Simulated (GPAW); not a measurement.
## Screening of a field by 1T-NiTe2 monolayer

How does 1T-NiTe2 monolayer screen a perpendicular field?

Method: GPAW, PAW setups; layer in a repeated cell with vacuum, relaxation of atoms and in-plane cell, in the first sound run; inputs show where later runs differ, in GPAW 26.7.0.

### Step 1. The structure

The cell holds 3 atoms: 2 Te and 1 Ni. Cell: a = 3.780 Å, b = 3.780 Å, c = 20.504 Å, α = 90.0°, β = 90.0°, γ = 120.0°. Vacuum lies along c.

As a file:

```cif
data_structure
_symmetry_space_group_name_H-M 'P 1'
_symmetry_Int_Tables_number 1
_cell_length_a 3.7800
_cell_length_b 3.7800
_cell_length_c 20.5040
_cell_angle_alpha 90.000
_cell_angle_beta 90.000
_cell_angle_gamma 120.000
_cell_volume 253.72
loop_
_atom_site_label
_atom_site_type_symbol
_atom_site_fract_x
_atom_site_fract_y
_atom_site_fract_z
_atom_site_occupancy
Te1 Te 0.66667 0.33333 0.43894 1
Ni2 Ni 0.00000 0.00000 0.50000 1
Te3 Te 0.33333 0.66667 0.56106 1
```

### Step 2. Relaxation

The atoms are relaxed first, since the surface dipole, and with it the work function, follows the positions of the outer layers.

Contents of run.py:

```python
import json
import numpy as np
from ase import Atoms
from ase.filters import FrechetCellFilter
from ase.optimize import BFGS
from gpaw import GPAW, PW

slab = Atoms(
    ['Te', 'Ni', 'Te'],
    positions=[
        [1.89000, 1.09119, 9.00000],
        [0.00000, 0.00000, 10.25198],
        [-0.00000, 2.18238, 11.50396]],
    cell=[[3.78, 0.0, 0.0], [-1.89, 3.27358, 0.0], [0.0, 0.0, 20.504]],
    pbc=[True, True, True])

slab.calc = GPAW(mode=PW(600), xc='PBE', kpts={'size': (9, 9, 1), 'gamma': True},
                 occupations={'name': 'fermi-dirac', 'width': 0.05}, nbands='160%',
                 convergence={'density': 1e-05}, maxiter=200,
                 symmetry={'tolerance': 1e-3}, txt='slab.txt')
result = {}
# The in-plane cell is free; stress needs a cell that repeats along all three vectors
path = []
opt = BFGS(FrechetCellFilter(slab, mask=[1, 1, 0, 0, 0, 1]), maxstep=0.2)
opt.attach(lambda: path.append((slab.get_potential_energy(), slab.positions.tolist(), slab.get_forces().tolist())))
result['relaxed'] = bool(opt.run(fmax=0.02, steps=45))
result['path'] = path
result['cell'] = slab.cell.tolist()
print('in-plane lattice', slab.cell.cellpar().round(4)[[0, 1, 5]])
energy = slab.get_potential_energy()
fermi = slab.calc.get_fermi_level()
v = slab.calc.get_electrostatic_potential().mean((0, 1)) - fermi
n = slab.calc.get_pseudo_density().mean((0, 1))
L = slab.cell[2, 2]
z = np.arange(len(v)) * L / len(v)
low, high = slab.positions[:, 2].min(), slab.positions[:, 2].max()
below, above = np.interp([low - 6.8, high + 6.8], z, v)
slopes = [np.interp(x, z, np.gradient(v, z)) for x in (low - 6.8, high + 6.8)]
eps = np.array([[slab.calc.get_eigenvalues(k, s) for k in range(len(slab.calc.get_ibz_k_points()))]
                for s in range(slab.calc.get_number_of_spins())]) - fermi
top, bottom = eps[eps < 0].max(), eps[eps > 0].min()
dipole = slab.get_dipole_moment()[2]
print(f'energy {energy:.4f} eV, Fermi level {fermi:.4f} eV, dipole {dipole:.5f} e A')
print(f'potential 6.8 A off the faces, from the Fermi level: lower {below:.4f} eV, upper {above:.4f} eV')
print(f'slope of the potential there: lower {slopes[0]:.5f}, upper {slopes[1]:.5f} eV/A')
print(f'nearest levels on the mesh: {top:.4f} and {bottom:.4f} eV')
print('magnetic moment', round(slab.get_magnetic_moment(), 3))
result.update(energy=energy, fermi=fermi, dipole=dipole, below=below, above=above, slopes=slopes, edges=[top, bottom],
              z=z.tolist(), v=v.tolist(), n=n.tolist(), positions=slab.positions.tolist(),
              forces=slab.get_forces(apply_constraint=False).tolist(), moments=slab.get_magnetic_moments().tolist())
json.dump(result, open('result.json', 'w'))
```

Started as:

```bash
OMP_NUM_THREADS=1 OPENBLAS_NUM_THREADS=1 python run.py
```

Output:

```text
Step          Energy          fmax
BFGS:    0      -14.098584        1.012054
BFGS:    1      -14.139088        0.769839
BFGS:    2      -14.192758        0.146880
BFGS:    3      -14.193898        0.089288
BFGS:    4      -14.194512        0.108501
BFGS:    5      -14.195993        0.122519
BFGS:    6      -14.197825        0.106552
BFGS:    7      -14.200477        0.065395
BFGS:    8      -14.185823        0.197049
BFGS:    9      -14.201590        0.037155
BFGS:   10      -14.202151        0.019208
in-plane lattice [  3.7636   3.7636 120.    ]
energy -14.1940 eV, Fermi level -1.1286 eV, dipole -0.00103 e A
potential 6.8 A off the faces, from the Fermi level: lower 4.4643 eV, upper 4.4655 eV
slope of the potential there: lower -0.00020, upper -0.00041 eV/A
nearest levels on the mesh: -0.0531 and 0.0694 eV
magnetic moment 0.0
```

It took 8.1 min on 1 thread of Arm Neoverse V2, shared host; peak memory 0.44 GiB.

This run has no spin polarisation, although Ni can carry a moment.

Numbers from this step:

```
dipole along the normal                    : -0.001035 e·Å
levels nearest the Fermi level on the mesh : -0.05312, 0.06936 eV from the Fermi level
```

Electrostatic potential energy of an electron (without an applied field's), less the Fermi level, planar mean against z:

```tsv
z (Å)	electrostatic potential energy of an electron (without an applied field's), less the Fermi level, planar mean (eV)
0	4.46
1	4.46
2	4.46
3	4.46
4	4.46
5	4.46
6	4.44
7	4.10
8	-0.609
9	-17.5
10	-7.10
11	-7.48
12	-11.5
13	3.09
14	4.37
15	4.46
16	4.47
17	4.47
18	4.47
19	4.47
20	4.46
```

Table of pseudo valence density, planar mean by z:

```tsv
z (Å)	pseudo valence density, planar mean (e/Å³)
5.0	7.8e-5
5.5	2.8e-4
6.0	9.9e-4
6.5	0.00366
7.0	0.0140
7.5	0.0533
8.0	0.173
8.5	0.236
9.0	0.156
9.5	0.397
10.0	1.24
10.5	1.25
11.0	0.398
11.5	0.158
12.0	0.236
12.5	0.174
13.0	0.0538
13.5	0.0141
14.0	0.00371
14.5	0.00100
15.0	2.8e-4
15.5	7.9e-5
```

The relaxation lowered the energy of the cell by 0.100 eV (energies extrapolated to zero smearing; the optimiser's log prints free energies). The largest force left on a free atom is 0.011 eV/Å.

### Step 3. Plane waves, PBE

The work function is the vacuum plateau of the electrostatic potential less the Fermi level; a dipole layer lets the two faces have plateaus of their own.

This step: GPAW, PAW setups; slab in vacuum (GPAW 26.7.0).

The cell differs from the one that the last finished run ended in (c 20.504 → 20.752 Å).

run.py, as its differences from that of step 2:

```diff
@@ -3,4 +3,2 @@
 from ase import Atoms
-from ase.filters import FrechetCellFilter
-from ase.optimize import BFGS
 from gpaw import GPAW, PW
@@ -10,21 +8,14 @@
     positions=[
-        [1.89000, 1.09119, 9.00000],
-        [0.00000, 0.00000, 10.25198],
-        [-0.00000, 2.18238, 11.50396]],
-    cell=[[3.78, 0.0, 0.0], [-1.89, 3.27358, 0.0], [0.0, 0.0, 20.504]],
-    pbc=[True, True, True])
+        [1.88181, 1.08646, 9.00000],
+        [0.00000, -0.00000, 10.37575],
+        [-0.00000, 2.17292, 11.75151]],
+    cell=[[3.76362, 0.0, 0.0], [-1.88181, 3.25939, 0.0], [0.0, 0.0, 20.7515]],
+    pbc=[True, True, False])
 
-slab.calc = GPAW(mode=PW(600), xc='PBE', kpts={'size': (9, 9, 1), 'gamma': True},
+slab.calc = GPAW(mode=PW(400), xc='PBE', kpts={'size': (9, 9, 1), 'gamma': True},
                  occupations={'name': 'fermi-dirac', 'width': 0.05}, nbands='160%',
                  convergence={'density': 1e-05}, maxiter=200,
+                 poissonsolver={'dipolelayer': 'xy'},
                  symmetry={'tolerance': 1e-3}, txt='slab.txt')
 result = {}
-# The in-plane cell is free; stress needs a cell that repeats along all three vectors
-path = []
-opt = BFGS(FrechetCellFilter(slab, mask=[1, 1, 0, 0, 0, 1]), maxstep=0.2)
-opt.attach(lambda: path.append((slab.get_potential_energy(), slab.positions.tolist(), slab.get_forces().tolist())))
-result['relaxed'] = bool(opt.run(fmax=0.02, steps=45))
-result['path'] = path
-result['cell'] = slab.cell.tolist()
-print('in-plane lattice', slab.cell.cellpar().round(4)[[0, 1, 5]])
 energy = slab.get_potential_energy()
```

Output:

```text
energy -14.1340 eV, Fermi level -1.1668 eV, dipole -0.00049 e A
potential 6.8 A off the faces, from the Fermi level: lower 4.4646 eV, upper 4.4634 eV
slope of the potential there: lower 0.00009, upper -0.00009 eV/A
nearest levels on the mesh: -0.0531 and 0.0694 eV
magnetic moment 0.0
```

Wall time 28 s (1 thread); peak memory 0.2 GiB.

This step gave:

```
dipole along the normal                    : -4.93e-4 e·Å
levels nearest the Fermi level on the mesh : -0.05306, 0.06943 eV from the Fermi level
upper work function                        : 4.463 eV
lower work function                        : 4.465 eV
```

Electrostatic potential energy of an electron (without an applied field's), less the Fermi level, planar mean against z:

z (Å), electrostatic potential energy of an electron (without an applied field's), less the Fermi level, planar mean (eV) and a bar from the least value:
```
      0.0        4.5 ##############################
      0.5        4.5 ##############################
      1.0        4.5 ##############################
      1.5        4.5 ##############################
      2.0        4.5 ##############################
      2.5        4.5 ##############################
      3.0        4.5 ##############################
      3.5        4.5 ##############################
      4.0        4.5 ##############################
      4.5        4.5 ##############################
      5.0        4.5 ##############################
      5.5        4.5 ##############################
      6.0        4.4 ##############################
      6.5        4.4 ##############################
      7.0        4.2 ##############################
      7.5        3.5 #############################
      8.0        0.8 #########################
      8.5       -8.0 ##############
      9.0      -18.2 
      9.5       -9.7 ###########
     10.0       -6.4 ################
     10.5       -7.9 ##############
     11.0       -6.3 ################
     11.5      -15.3 ####
     12.0      -14.8 #####
     12.5       -2.6 #####################
     13.0        2.5 ###########################
     13.5        4.0 #############################
     14.0        4.3 ##############################
     14.5        4.4 ##############################
     15.0        4.5 ##############################
     15.5        4.5 ##############################
     16.0        4.5 ##############################
     16.5        4.5 ##############################
     17.0        4.5 ##############################
     17.5        4.5 ##############################
     18.0        4.5 ##############################
     18.5        4.5 ##############################
     19.0        4.5 ##############################
     19.5        4.5 ##############################
     20.0        4.5 ##############################
     20.5        4.5 ##############################
```

Pseudo valence density, planar mean against z:

```tsv
z (Å)	pseudo valence density, planar mean (e/Å³)
5.0	5.8e-5
5.5	2.1e-4
6.0	7.3e-4
6.5	0.00265
7.0	0.0104
7.5	0.0395
8.0	0.132
8.5	0.253
9.0	0.126
9.5	0.360
10.0	0.874
10.5	1.54
11.0	0.462
11.5	0.233
12.0	0.184
12.5	0.213
13.0	0.0741
13.5	0.0206
14.0	0.00530
14.5	0.00138
15.0	3.9e-4
15.5	1.1e-4
```

The potential is flat to 8.5e-5 eV/Å where it is read, so the vacuum is wide enough.

### Step 4. In a field

A uniform field along the normal polarises the slab; the atoms stay fixed, so this is the electronic response alone.

run.py, as its differences from that of step 3:

```diff
@@ -4,2 +4,3 @@
 from gpaw import GPAW, PW
+from gpaw.external import ConstantElectricField
 
@@ -18,2 +19,3 @@
                  poissonsolver={'dipolelayer': 'xy'},
+                 external=ConstantElectricField(-0.2, [0, 0, 1]),
                  symmetry={'tolerance': 1e-3}, txt='slab.txt')
```

Output:

```text
energy -14.1416 eV, Fermi level -1.1701 eV, dipole -0.07659 e A
potential 6.8 A off the faces, from the Fermi level: lower 3.9040 eV, upper 5.0338 eV
slope of the potential there: lower 0.00009, upper -0.00008 eV/A
nearest levels on the mesh: -0.0531 and 0.0695 eV
magnetic moment 0.0
```

Run time: 2.2 min. Hardware: 1 thread; peak memory 0.29 GiB.

This step gave:

- dipole along the normal: -0.07659 e·Å
- levels nearest the Fermi level on the mesh: -0.05306, 0.06946 eV from the Fermi level
- potential below the slab, the applied field's own ramp left out: 3.904 eV from the Fermi level
- potential above the slab, the applied field's own ramp left out: 5.034 eV from the Fermi level

The electrostatic potential energy of an electron (without an applied field's), less the Fermi level, planar mean by z:

```tsv
z (Å)	electrostatic potential energy of an electron (without an applied field's), less the Fermi level, planar mean (eV)
0	4.47
1	3.90
2	3.90
3	3.90
4	3.90
5	3.90
6	3.89
7	3.67
8	0.349
9	-18.5
10	-6.43
11	-6.16
12	-14.5
13	3.03
14	4.88
15	5.02
16	5.03
17	5.03
18	5.03
19	5.03
20	5.03
```

The dipole is now -0.0766 e Å, against -4.9e-4 in the run without a field.

### Step 5. Field on

run.py, as its differences from that of step 4:

```diff
@@ -19,3 +19,3 @@
                  poissonsolver={'dipolelayer': 'xy'},
-                 external=ConstantElectricField(-0.2, [0, 0, 1]),
+                 external=ConstantElectricField(-0.1, [0, 0, 1]),
                  symmetry={'tolerance': 1e-3}, txt='slab.txt')
```

Output:

```text
energy -14.1359 eV, Fermi level -1.1676 eV, dipole -0.03828 e A
potential 6.8 A off the faces, from the Fermi level: lower 4.1829 eV, upper 4.7475 eV
slope of the potential there: lower 0.00009, upper -0.00008 eV/A
nearest levels on the mesh: -0.0531 and 0.0694 eV
magnetic moment 0.0
```

Wall time 2.1 min (1 thread); peak memory 0.29 GiB.

Numbers from this step:

```yaml
dipole_along_the_normal: -0.03828 e·Å
levels_nearest_the_fermi_level_on_the_mesh: -0.05306, 0.06943 eV from the Fermi level
potential_below_the_slab_the_applied_field_s_own_ramp_left_out: 4.183 eV from the Fermi level
potential_above_the_slab_the_applied_field_s_own_ramp_left_out: 4.748 eV from the Fermi level
```

The electrostatic potential energy of an electron (without an applied field's), less the Fermi level, planar mean by z:

z (Å), electrostatic potential energy of an electron (without an applied field's), less the Fermi level, planar mean (eV) and a bar from the least value:
```
        0        4.5 ##############################
        1        4.2 #############################
        2        4.2 #############################
        3        4.2 #############################
        4        4.2 #############################
        5        4.2 #############################
        6        4.2 #############################
        7        3.9 #############################
        8        0.6 #########################
        9      -18.4 
       10       -6.4 ################
       11       -6.2 ################
       12      -14.7 #####
       13        2.8 ###########################
       14        4.6 ##############################
       15        4.7 ##############################
       16        4.7 ##############################
       17        4.7 ##############################
       18        4.7 ##############################
       19        4.7 ##############################
       20        4.7 ##############################
```

The dipole is now -0.0383 e Å, against -4.9e-4 in the run without a field.

### Step 6. Field on

run.py, as its differences from that of step 5:

```diff
@@ -19,3 +19,3 @@
                  poissonsolver={'dipolelayer': 'xy'},
-                 external=ConstantElectricField(-0.1, [0, 0, 1]),
+                 external=ConstantElectricField(-0.05, [0, 0, 1]),
                  symmetry={'tolerance': 1e-3}, txt='slab.txt')
```

Output:

```text
energy -14.1345 eV, Fermi level -1.1670 eV, dipole -0.01914 e A
potential 6.8 A off the faces, from the Fermi level: lower 4.3231 eV, upper 4.6054 eV
slope of the potential there: lower 0.00009, upper -0.00008 eV/A
nearest levels on the mesh: -0.0531 and 0.0694 eV
magnetic moment 0.0
```

Elapsed: 2.2 min, on 1 thread; peak memory 0.29 GiB.

The electrostatic potential energy of an electron (without an applied field's), less the Fermi level, planar mean by z:

```tsv
z (Å)	electrostatic potential energy of an electron (without an applied field's), less the Fermi level, planar mean (eV)
0	4.46
1	4.32
2	4.32
3	4.32
4	4.32
5	4.32
6	4.30
7	4.07
8	0.685
9	-18.3
10	-6.37
11	-6.26
12	-14.7
13	2.67
14	4.46
15	4.59
16	4.60
17	4.61
18	4.61
19	4.61
20	4.61
```

### Step 7. In a field

run.py, as its differences from that of step 6:

```diff
@@ -19,3 +19,3 @@
                  poissonsolver={'dipolelayer': 'xy'},
-                 external=ConstantElectricField(-0.05, [0, 0, 1]),
+                 external=ConstantElectricField(0.05, [0, 0, 1]),
                  symmetry={'tolerance': 1e-3}, txt='slab.txt')
```

Output:

```text
energy -14.1345 eV, Fermi level -1.1670 eV, dipole 0.01914 e A
potential 6.8 A off the faces, from the Fermi level: lower 4.6054 eV, upper 4.3231 eV
slope of the potential there: lower 0.00008, upper -0.00009 eV/A
nearest levels on the mesh: -0.0531 and 0.0694 eV
magnetic moment 0.0
```

The job ended after 2.1 min (1 thread; peak memory 0.29 GiB).

Table of electrostatic potential energy of an electron (without an applied field's), less the Fermi level, planar mean by z:

z (Å), electrostatic potential energy of an electron (without an applied field's), less the Fermi level, planar mean (eV) and a bar from the least value:
```
      0.0        4.5 ##############################
      0.5        4.6 ##############################
      1.0        4.6 ##############################
      1.5        4.6 ##############################
      2.0        4.6 ##############################
      2.5        4.6 ##############################
      3.0        4.6 ##############################
      3.5        4.6 ##############################
      4.0        4.6 ##############################
      4.5        4.6 ##############################
      5.0        4.6 ##############################
      5.5        4.6 ##############################
      6.0        4.6 ##############################
      6.5        4.5 ##############################
      7.0        4.3 ##############################
      7.5        3.6 #############################
      8.0        0.9 #########################
      8.5       -7.9 ##############
      9.0      -18.2 
      9.5       -9.6 ###########
     10.0       -6.3 ################
     10.5       -7.9 ##############
     11.0       -6.3 ################
     11.5      -15.3 ####
     12.0      -14.9 ####
     12.5       -2.7 ####################
     13.0        2.4 ###########################
     13.5        3.8 #############################
     14.0        4.2 #############################
     14.5        4.3 ##############################
     15.0        4.3 ##############################
     15.5        4.3 ##############################
     16.0        4.3 ##############################
     16.5        4.3 ##############################
     17.0        4.3 ##############################
     17.5        4.3 ##############################
     18.0        4.3 ##############################
     18.5        4.3 ##############################
     19.0        4.3 ##############################
     19.5        4.3 ##############################
     20.0        4.3 ##############################
     20.5        4.4 ##############################
```

### Step 8. In a field

run.py, as its differences from that of step 7:

```diff
@@ -19,3 +19,3 @@
                  poissonsolver={'dipolelayer': 'xy'},
-                 external=ConstantElectricField(0.05, [0, 0, 1]),
+                 external=ConstantElectricField(0.1, [0, 0, 1]),
                  symmetry={'tolerance': 1e-3}, txt='slab.txt')
```

Output:

```text
energy -14.1359 eV, Fermi level -1.1676 eV, dipole 0.03828 e A
potential 6.8 A off the faces, from the Fermi level: lower 4.7475 eV, upper 4.1829 eV
slope of the potential there: lower 0.00008, upper -0.00009 eV/A
nearest levels on the mesh: -0.0531 and 0.0694 eV
magnetic moment 0.0
```

Run time: 2.2 min. Hardware: 1 thread; peak memory 0.29 GiB.

Electrostatic potential energy of an electron (without an applied field's), less the Fermi level, planar mean against z:

```tsv
z (Å)	electrostatic potential energy of an electron (without an applied field's), less the Fermi level, planar mean (eV)
0	4.47
1	4.75
2	4.75
3	4.75
4	4.75
5	4.75
6	4.73
7	4.47
8	1.02
9	-18.1
10	-6.31
11	-6.35
12	-15.0
13	2.31
14	4.05
15	4.17
16	4.18
17	4.18
18	4.18
19	4.18
20	4.18
```

The dipole is now 0.0383 e Å, against -4.9e-4 in the run without a field.

(Continued in part 2 of 2.)

[Logs are printed without paths, hosts, clocks, repeated set-up lines and the standing remarks that a program may print on its own settings, such as how far it seeks lower states.]

[Hosts, paths, dates, database ids (printed as entryN), source tags and the programs' standing remarks are cut or masked in the printed files.]
